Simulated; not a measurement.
# CH2 on Zr(0001), fcc start, 2x2 cell: work function, bands and core levels, part 3 of 5

Wanted: core-level shifts and unfolded surface bands for CH2 on Zr(0001), fcc start, 2x2 cell.

DFT, PBE, plane-wave PAW, default files, scalar-relativistic.

So far, work function, upper face (eV): step 2 (the clean face) 4.16; step 3 (relaxing the atoms) 3.70.

**4. Bands by layer**

This is the main run. States are solved along the surface zone's path and weighed by where they lie along the normal, since photoemission sees the top layers. The cell holds 4 small cells, so the bands are unfolded.

input.yaml reads:

```yaml
crystal:
  lattice:
    - [6.46, 0.0, 0.0]
    - [3.23, 5.5945241084, 0.0]
    - [0.0, 0.0, 24.525]
  atoms:
    - { symbol: H, position: [0.3144944794, 0.1431422899, 0.7070421949] }
    - { symbol: H, position: [0.0412669754, 0.1458014844, 0.7069502315] }
    - { symbol: C, position: [0.1823559342, 0.1356572794, 0.678738888] }
    - { symbol: Zr, position: [0.0003369436, 0.0019194824, 0.62297882] }
    - { symbol: Zr, position: [0.4974757388, 0.0020682662, 0.622957998] }
    - { symbol: Zr, position: [-0.0037259452, 0.5076672509, 0.6203937729] }
    - { symbol: Zr, position: [0.4986101711, 0.5027389424, 0.6174823127] }
    - { symbol: Zr, position: [0.8317088704, 0.3411066635, 0.519919381] }
    - { symbol: Zr, position: [0.3272085977, 0.3411149075, 0.5198737756] }
    - { symbol: Zr, position: [0.826050942, 0.8477783874, 0.5193397968] }
    - { symbol: Zr, position: [0.3272145399, 0.845437817, 0.5197244761] }
    - { symbol: Zr, position: [0.0, 0.0, 0.411213048] }
    - { symbol: Zr, position: [0.5, 0.0, 0.411213048] }
    - { symbol: Zr, position: [0.0, 0.5, 0.411213048] }
    - { symbol: Zr, position: [0.5, 0.5, 0.411213048] }
    - { symbol: Zr, position: [0.833333333, 0.333333333, 0.305810398] }
    - { symbol: Zr, position: [0.333333333, 0.333333333, 0.305810398] }
    - { symbol: Zr, position: [0.833333333, 0.833333333, 0.305810398] }
    - { symbol: Zr, position: [0.333333333, 0.833333333, 0.305810398] }
kpoints:
  mp_grid: { grid: [6, 6, 1] }
scf:
  occupations: { method: fermi_dirac, width: 0.05 }
  n_extra_bands: 25
hamiltonian:
  xc: pbe
  pseudopotentials: { kind: paw }
output:
  forces: true
  write_potential: true
  volumetric_format: []
  efg: { contact_densities: true }
  dos:
    projected:
      site_lists:
        adsorbate: [0, 1, 2]
        layer_1: [3, 4, 5, 6]
        layer_2: [7, 8, 9, 10]
        layer_3: [11, 12, 13, 14]
        other_layers: [15, 16, 17, 18]
    de: 0.05
    e_range: [-30, 12]
    method: { smearing: { sigma: 0.15, scheme: gaussian } }
  eigenstates:
    kpoints:
      - [0.33333333, -0.33333333, 0.0]
      - [0.25, -0.375, 0.0]
      - [0.16666667, -0.41666667, 0.0]
      - [0.08333333, -0.45833333, 0.0]
      - [0.0, 0.5, 0.0]
      - [-0.08333333, 0.45833333, 0.0]
      # [... 29 more points ...]
      - [0.25, 0.5, 0.0]
      - [0.29166667, -0.41666667, 0.0]
    e_range: [-8.0, 4.0]
    unfold:
      supercell_matrix: [[2, 0, 0], [0, 2, 0], [0, 0, 1]]
      layers:
        axis: 3
        edges: [0.142712, 0.431185, 0.431285, 0.5686, 0.5687, 0.870139]
efield:
  axis: 3
  dipole_correction: true
```

The run is started by

```
$ dft run input.yaml --threads 8 --pin off --max-ram 20480MiB --backend cpu --events-out ev --progress --plain --runs-dir out
```

Numbers of over 12 decimals in the logs are rounded to 6 here.

What it wrote:

```text
[...]
Zr: output.efg is read without spin–orbit coupling, which moves field gradients at and beside such atoms by some per cent and up to a factor of two; PAW files take it under magnetization.noncollinear and magnetization.spin_orbit
[...]
Crystal: 19 atoms, lattice volume = 886.349 Å³
Basis set: ecut = 420 eV, 17373 PW (Γ), exchange–correlation on 90×90×360 points (8 copies of the dense FFT grid, shifted against one another)
Bands: 124, of which v1, the nominal top of the filled ones, is band 99 counted from 1 (98 counted from 0)
Symmetry: 1 space group operations
[...]
k-points: 20 of 36 (time reversal used)
[...]
SCF iter   1: F=—  HF=-67217.918557 eV  |F-HF|=—  |Δ(HF+E_count)|=         —  Δρ=5.81e-3  dr2=6.34e0  ethr=1.77e-3  p=0.161 e·Å  D=3.29e-2 V/Å  ΔV_dip=-0.81 eV  dr2_dipole=3.37e0  V_vac-E_F(+/−)=3.39/4.20 eV  ⟨swp⟩=8.2  Hψ=11377  notcnv=0
[...]
SCF iter   9: F=-67217.835287 eV  HF=-67217.835287 eV  |F-HF|=6.40e-9  |Δ(HF+E_count)|=   2.57e-8  Δρ=7.82e-7  dr2=1.58e-8  ethr=5.05e-11  p=0.095 e·Å  D=1.94e-2 V/Å  ΔV_dip=-0.47 eV  dr2_dipole=2.02e-10  V_vac-E_F(+/−)=3.70/4.17 eV  ⟨swp⟩=15.3  Hψ=18684  notcnv=0
[...]
SCF 1 converged in 9 iterations: F = -67217.835287 eV  dr2 = 1.58e-8
[...]
efield: sawtooth ramp at fractional position 0.9564 (kept from the solve that this one continues, or follows in the run), width 0.1000; the density the first Hamiltonian is built on has a dipole p = 0.095 e·Å; the dipole correction subtracts the counter field D = 1.94e-2 V/Å, which shifts the + side's vacuum level by -0.47 eV against the − side's; the planar-averaged density in the ramp window peaks in size at 1.9e-5 e/Å³
[...]
SCF converged after 9 iterations
Free energy (F): -67217.835287 eV
[...]
Internal energy: -67217.618748 eV  (E = F + TS)
E sigma→0 (E₀):  -67217.727018 eV
Entropy (-TS):   -0.216539 eV (-11.397 meV/atom)
Fermi energy:    3.855716 eV
Dipole field:    D = 0.019354 V/Å  (p = 0.094802 e·Å, saw-weighted, corrected)
Work function:   Φ+ = 3.6970 eV   Φ− = 4.1714 eV
[...]
--- Forces (eV/Å), atoms counted from 1 ---
  atom   1  H     -0.00572383     0.00021239    -0.00861347
  atom   2  H      0.00590830    -0.00073833    -0.00874099
  atom   3  C     -0.00135597    -0.00871516     0.02486955
  atom   4  Zr    -0.00520554    -0.00416616    -0.01069829
  atom   5  Zr     0.00617340    -0.00487780    -0.01133001
  atom   6  Zr     0.00015101    -0.00238443     0.00898055
  atom   7  Zr    -0.00033995     0.01676388     0.00826940
  atom   8  Zr     0.00097064    -0.00079069     0.00329509
  atom   9  Zr    -0.00119250    -0.00074966     0.00382616
  atom  10  Zr    -0.00010717     0.00377675    -0.00623126
  atom  11  Zr     0.00054267    -0.00270340    -0.00488910
  atom  12  Zr     0.01276181     0.00564941    -0.50758919
  atom  13  Zr    -0.01324792     0.00480162    -0.50948717
  atom  14  Zr    -0.00002332    -0.02844781    -0.54813127
  atom  15  Zr     0.00078040    -0.03094549    -0.53818923
  atom  16  Zr     0.00548375     0.03271987     0.53997088
  atom  17  Zr    -0.00558801     0.03270351     0.53932276
  atom  18  Zr     0.00000237    -0.00682658     0.50978877
  atom  19  Zr     0.00000525    -0.00526525     0.51561321
  max |Σ_I F_I| component: 3.64e-5 eV/Å
--- PAW observables at the nuclei: V_zz in 10²¹ V/m², potentials from the cell's mean, atoms counted from 1 ---
  atom   1  H  V_zz =    +2.523673   η = 0.1741   by run symmetry: allowed
            electrostatic potential = -37.221197 V   contact ρ = 3.067064 e/Å³
  atom   2  H  V_zz =    +2.524677   η = 0.1717   by run symmetry: allowed
            electrostatic potential = -37.218498 V   contact ρ = 3.066701 e/Å³
  atom   3  C  V_zz =    +1.059596   η = 0.4816   by run symmetry: allowed
            electrostatic potential = -410.816125 V   contact ρ = 867.984646 e/Å³
  atom   4  Zr V_zz =   -16.552366   η = 0.3201   by run symmetry: allowed
            electrostatic potential = -5916.940105 V   contact ρ = 490535.572407 e/Å³
  atom   5  Zr V_zz =   -16.555380   η = 0.3197   by run symmetry: allowed
            electrostatic potential = -5916.941461 V   contact ρ = 490535.563793 e/Å³
  atom   6  Zr V_zz =   -15.853402   η = 0.3953   by run symmetry: allowed
            electrostatic potential = -5916.931273 V   contact ρ = 490536.153963 e/Å³
  atom   7  Zr V_zz =    +8.228473   η = 0.0785   by run symmetry: allowed
            electrostatic potential = -5916.803973 V   contact ρ = 490540.582715 e/Å³
  atom   8  Zr V_zz =    +3.954852   η = 0.5800   by run symmetry: allowed
            electrostatic potential = -5917.248615 V   contact ρ = 490537.687576 e/Å³
  atom   9  Zr V_zz =    +3.946942   η = 0.5777   by run symmetry: allowed
            electrostatic potential = -5917.248863 V   contact ρ = 490537.697157 e/Å³
  atom  10  Zr V_zz =    +3.796244   η = 0.1997   by run symmetry: allowed
            electrostatic potential = -5917.259440 V   contact ρ = 490537.375942 e/Å³
  atom  11  Zr V_zz =    +3.720144   η = 0.4624   by run symmetry: allowed
            electrostatic potential = -5917.219376 V   contact ρ = 490537.479044 e/Å³
  atom  12  Zr V_zz =    +1.985798   η = 0.3649   by run symmetry: allowed
            electrostatic potential = -5917.088725 V   contact ρ = 490537.196997 e/Å³
  atom  13  Zr V_zz =    +1.982587   η = 0.3658   by run symmetry: allowed
            electrostatic potential = -5917.089002 V   contact ρ = 490537.204318 e/Å³
  atom  14  Zr V_zz =    +2.489876   η = 0.0195   by run symmetry: allowed
            electrostatic potential = -5917.076153 V   contact ρ = 490536.995930 e/Å³
  atom  15  Zr V_zz =    +2.058912   η = 0.0529   by run symmetry: allowed
            electrostatic potential = -5917.093839 V   contact ρ = 490536.502510 e/Å³
  atom  16  Zr V_zz =    +3.901241   η = 0.0612   by run symmetry: allowed
            electrostatic potential = -5916.634731 V   contact ρ = 490539.776425 e/Å³
  atom  17  Zr V_zz =    +3.902743   η = 0.0622   by run symmetry: allowed
            electrostatic potential = -5916.634733 V   contact ρ = 490539.775484 e/Å³
  atom  18  Zr V_zz =    +3.913226   η = 0.0228   by run symmetry: allowed
            electrostatic potential = -5916.644760 V   contact ρ = 490539.702354 e/Å³
  atom  19  Zr V_zz =    +3.917110   η = 0.1266   by run symmetry: allowed
            electrostatic potential = -5916.639708 V   contact ρ = 490539.668824 e/Å³
--- Band table (eV; the first three rows and the last of 20) ---
  k-point 0: bands = [... 95 lower, 4.0797, 4.1259, 4.1778, 4.3760, 4.5278, 4.5716, 4.6280, 4.6785, ... 21 higher]
  k-point 1: bands = [... 95 lower, 3.9778, 4.0548, 4.1141, 4.2135, 4.3138, 4.3602, 4.3930, 4.4918, ... 21 higher]
  k-point 2: bands = [... 95 lower, 3.7639, 3.7819, 3.8343, 3.8807, 3.9443, 3.9939, 4.0859, 4.1350, ... 21 higher]
  k-point 19: bands = [... 95 lower, 3.3944, 3.5298, 3.5550, 3.6704, 3.6935, 3.7708, 3.8442, 3.8662, ... 21 higher]
```

Elapsed: 37 s, on 8 threads of AMD EPYC 9R45, shared host; peak memory 6.7 GiB; 4.8 min of CPU time.

Numbers from this step:

```yaml
fermi_energy: 3.856 eV
share_of_occupied_states_in_no_projected_shell: 0.007 of the occupied states in the window
dos_at_the_fermi_level: 26.15 states/eV/cell
```

A(k,E), total over k along the path and E. Zero: Fermi level.

Values in eV⁻¹, 12 rows by 16 columns, each cell a mean:
```
0.7 1.7 2.8 2.7 4.2 6.9 7.6 7.5 6.0 3.0 2.9 4.3 3.7 3.1 1.5 0.7
3.5 3.4 2.9 2.7 3.3 5.1 6.0 5.8 4.3 3.1 3.2 2.2 2.1 2.9 3.5 3.7
3.8 3.9 3.1 3.1 4.1 2.5 1.6 1.8 3.3 3.7 2.1 1.5 1.5 1.9 3.5 3.7
5.4 4.0 4.3 3.9 1.3 0.3 0.2 0.2 0.5 1.9 2.9 2.4 2.1 2.2 3.3 5.4
2.3 3.4 2.6 1.7 1.4 0.3 0.2 0.2 0.6 1.9 2.2 2.3 2.2 2.9 3.6 2.3
0.3 0.4 1.3 1.5 1.2 1.8 1.1 1.3 1.8 1.2 2.0 3.1 3.5 2.6 0.7 0.4
0.1 0.2 0.2 1.0 1.1 1.0 1.2 1.2 1.1 1.3 1.0 0.4 0.4 0.3 0.2 0.1
0.2 0.2 0.2 0.4 1.2 1.0 1.0 1.0 1.1 0.9 0.2 0.2 0.1 0.1 0.2 0.2
0.1 0.1 0.1 0.1 0.3 1.3 1.6 1.6 0.8 0.1 0.1 0.2 0.2 0.2 0.1 0.1
0.0 0.0 0.0 0.0 0.0 0.1 0.2 0.1 0.1 0.0 0.0 0.0 0.0 0.0 0.0 0.0
0.3 0.3 0.3 0.3 0.2 0.2 0.2 0.2 0.2 0.2 0.3 0.3 0.3 0.3 0.3 0.3
0.1 0.1 0.1 0.1 0.1 0.1 0.1 0.1 0.1 0.1 0.1 0.1 0.1 0.1 0.1 0.1
```
Columns: k along the path (Å⁻¹) from 0 to 3.07; rows upwards: E (eV) from -7.7 to 1.61.

A(k,E), top over k along the path and E. Zero: Fermi level.

Ten even steps from '_' (0.01 eV⁻¹) to '@' (2.92 eV⁻¹), each cell a mean:
```
____....::::::::==++==========++++--::..::------::::....____
....::::--::::::::==##@@@@@@%%**--::::--==--::::::----......
::::..........::::--++++++++++==::::::::::::::::::::----::::
======--::::..::--==----::::--==--------::::::::::::::--====
========--::------::....__....::::--::..............::----==
::::::--==++==--::..__________..::::--::....::::::..::::::::
------::::----..__________________..::::::............------
----::::::......____________________....::::::::::::----::--
....::::::........______________......::::::::::::::::::::..
________......__....__________......__......::::::::..______
__________......__..::........::........::..........________
________________..____........____......__........__________
____________________________________________________________
____________________________________________________________
................::....______....::......________________....
__________________..............____________________________
______________________......________________________________
____________________________________________________________
____________________________________________________________
................____________________........................
____________________________________________________________
____________________________________________________________
```
Columns: k along the path (Å⁻¹) from 0 to 3.07; rows upwards: E (eV) from -7.7 to 1.61.

A(k,E), middle over k along the path and E. Zero: Fermi level.

Ten even steps from '_' (0.00 eV⁻¹) to '@' (3.21 eV⁻¹), each cell a mean:
```
____::::::::::--++**++++++++++++**----::..------::......____
______..::::::::::--##@@@@@@%%++--::--==**++====--::..______
__..........::::::::==++++++++--::::----........::::......__
==----====--::::--==--::::::::----::..............::--::::==
::::--::......::--::::......::::----::..__________..::==--::
====--------------..__________..::------::::::----------====
##**++======--..__________________..::::::::::::::::::--**##
==++==::::::::..____________________................::======
..::==++--....::::______________..::::::::........::====--..
______..::::..__..::__________......__..::--====++++--______
__________::....____::::::::::..____....--------::__________
____________::__..______....______....::____________________
______________::__....________..__....______________________
________________..____........__....________________________
__________________..__________....__________________________
____________________............____________________________
______________________......________________________________
____________________________________________________________
____________________________________________________________
____________________________________________________________
____________________________________________________________
____________________________________________________________
```
Columns: k along the path (Å⁻¹) from 0 to 3.07; rows upwards: E (eV) from -7.7 to 1.61.

A(k,E), bottom over k along the path and E. Zero: Fermi level.

Values in eV⁻¹, 12 rows by 16 columns, each cell a mean:
```
0.22 0.60 1.12 1.07 1.70 3.04 3.33 3.29 2.54 1.04 1.01 1.89 1.67 1.52 0.65 0.20
2.10 1.85 1.35 1.26 1.64 2.47 2.77 2.73 2.15 1.51 1.53 0.98 0.88 1.27 1.94 2.17
1.65 1.80 1.52 1.51 1.99 1.23 0.93 0.97 1.58 1.82 0.96 0.52 0.48 0.61 1.33 1.60
2.31 1.82 2.02 1.77 0.48 0.10 0.07 0.08 0.17 0.78 1.31 1.09 0.94 1.02 1.52 2.29
0.78 1.29 0.98 0.65 0.52 0.07 0.04 0.05 0.17 0.74 0.95 1.03 1.02 1.39 1.48 0.77
0.05 0.08 0.49 0.68 0.55 0.70 0.33 0.44 0.77 0.55 0.87 1.35 1.54 1.02 0.18 0.06
0.02 0.02 0.05 0.39 0.56 0.53 0.66 0.60 0.53 0.58 0.34 0.09 0.08 0.05 0.03 0.02
0.01 0.01 0.02 0.04 0.46 0.50 0.51 0.51 0.50 0.27 0.03 0.02 0.02 0.02 0.01 0.01
0.01 0.01 0.01 0.01 0.05 0.39 0.60 0.56 0.20 0.02 0.01 0.01 0.01 0.01 0.01 0.01
0.01 0.01 0.01 0.01 0.01 0.03 0.06 0.05 0.02 0.01 0.01 0.01 0.01 0.01 0.01 0.01
0.00 0.00 0.00 0.01 0.01 0.01 0.01 0.01 0.01 0.01 0.01 0.01 0.01 0.00 0.00 0.00
0.00 0.00 0.00 0.00 0.00 0.01 0.01 0.01 0.01 0.00 0.00 0.00 0.00 0.00 0.00 0.00
```
Columns: k along the path (Å⁻¹) from 0 to 3.07; rows upwards: E (eV) from -7.7 to 1.61.

Peaks of A(k,E) at the labelled points: for each region the eleven nearest the zero at most, each over 6 % of that point's highest, less those above the energy where the solved bands run out; weight and spread sum the levels within three half widths or 0.3 eV, so near peaks share levels. Peaks of the spectral function, the first 40 of 113 rows:

```
point  weight on  E (eV)  A (1/eV)  weight near the peak  rms spread of levels (eV)
    K      total   -6.88     1.103                 0.278                          0
    K      total   -4.46     0.826                 0.202                          0
    K      total   -1.78     4.167                 1.083                      0.043
    K      total    -1.3     10.25                 3.735                      0.118
    K      total   -1.04     5.627                  4.49                      0.223
    K      total   -0.76     7.081                 3.022                      0.142
    K      total   -0.34     2.081                 0.969                      0.179
    K      total    0.12     10.99                 4.717                      0.123
    K      total    0.76     1.099                 0.303                      0.157
    K      total    1.16     0.768                 0.184                      0.104
    K        top   -2.38      0.49                 0.129                       0.08
    K        top   -1.78     1.116                 0.304                      0.046
    K        top   -1.34     2.372                 0.706                      0.077
    K        top    -0.8     1.124                 0.459                      0.142
    K        top   -0.34     0.898                 0.738                      0.151
    K        top    -0.1     2.508                 1.095                      0.145
    K        top     0.1     1.977                 1.166                      0.169
    K        top     0.4     0.971                  0.62                      0.154
    K        top    0.76     0.725                 0.269                      0.154
    K        top    1.16     0.544                 0.163                      0.102
    K     middle   -1.78     1.871                 0.487                       0.04
    K     middle    -1.3     3.916                 1.472                      0.125
    K     middle   -1.04     2.735                 1.787                      0.199
    K     middle    -0.8     2.164                 1.228                      0.147
    K     middle   -0.36     0.673                 0.211                      0.128
    K     middle    0.06     2.097                  0.81                      0.097
    K     bottom   -1.78     1.177                 0.291                      0.045
    K     bottom    -1.3     4.146                 1.554                      0.119
    K     bottom   -1.04      2.18                 2.056                      0.238
    K     bottom   -0.76     4.028                 1.333                      0.128
    K     bottom    0.12     7.124                 2.727                      0.088
    Γ      total   -5.28     3.666                 0.895                          0
    Γ      total   -4.82     2.759                  0.65                          0
    Γ      total    -4.1     3.266                 0.795                          0
    Γ      total    -3.3     3.496                 0.944                      0.049
    Γ      total   -2.92     3.478                 0.982                      0.091
    Γ      total   -0.14     4.328                 0.982                      0.008
    Γ      total     0.3     4.873                 1.916                      0.119
    Γ      total    0.52     5.243                 2.738                      0.201
    Γ      total    0.86     18.07                 7.231                      0.102
```

[end of part 3 of 5]

[Logs are printed without paths, hosts, clocks, repeated set-up lines and the standing remarks that a program may print on its own settings, such as how far it seeks lower states.]

[Hosts, paths, dates, database ids (printed as entryN), source tags and the programs' standing remarks are cut or masked in the printed files.]

[Maps of the electrostatic potential energy from the program leave out the sawtooth potential of an applied field or a dipole correction, so their vacuum need not be flat; work functions include it.]
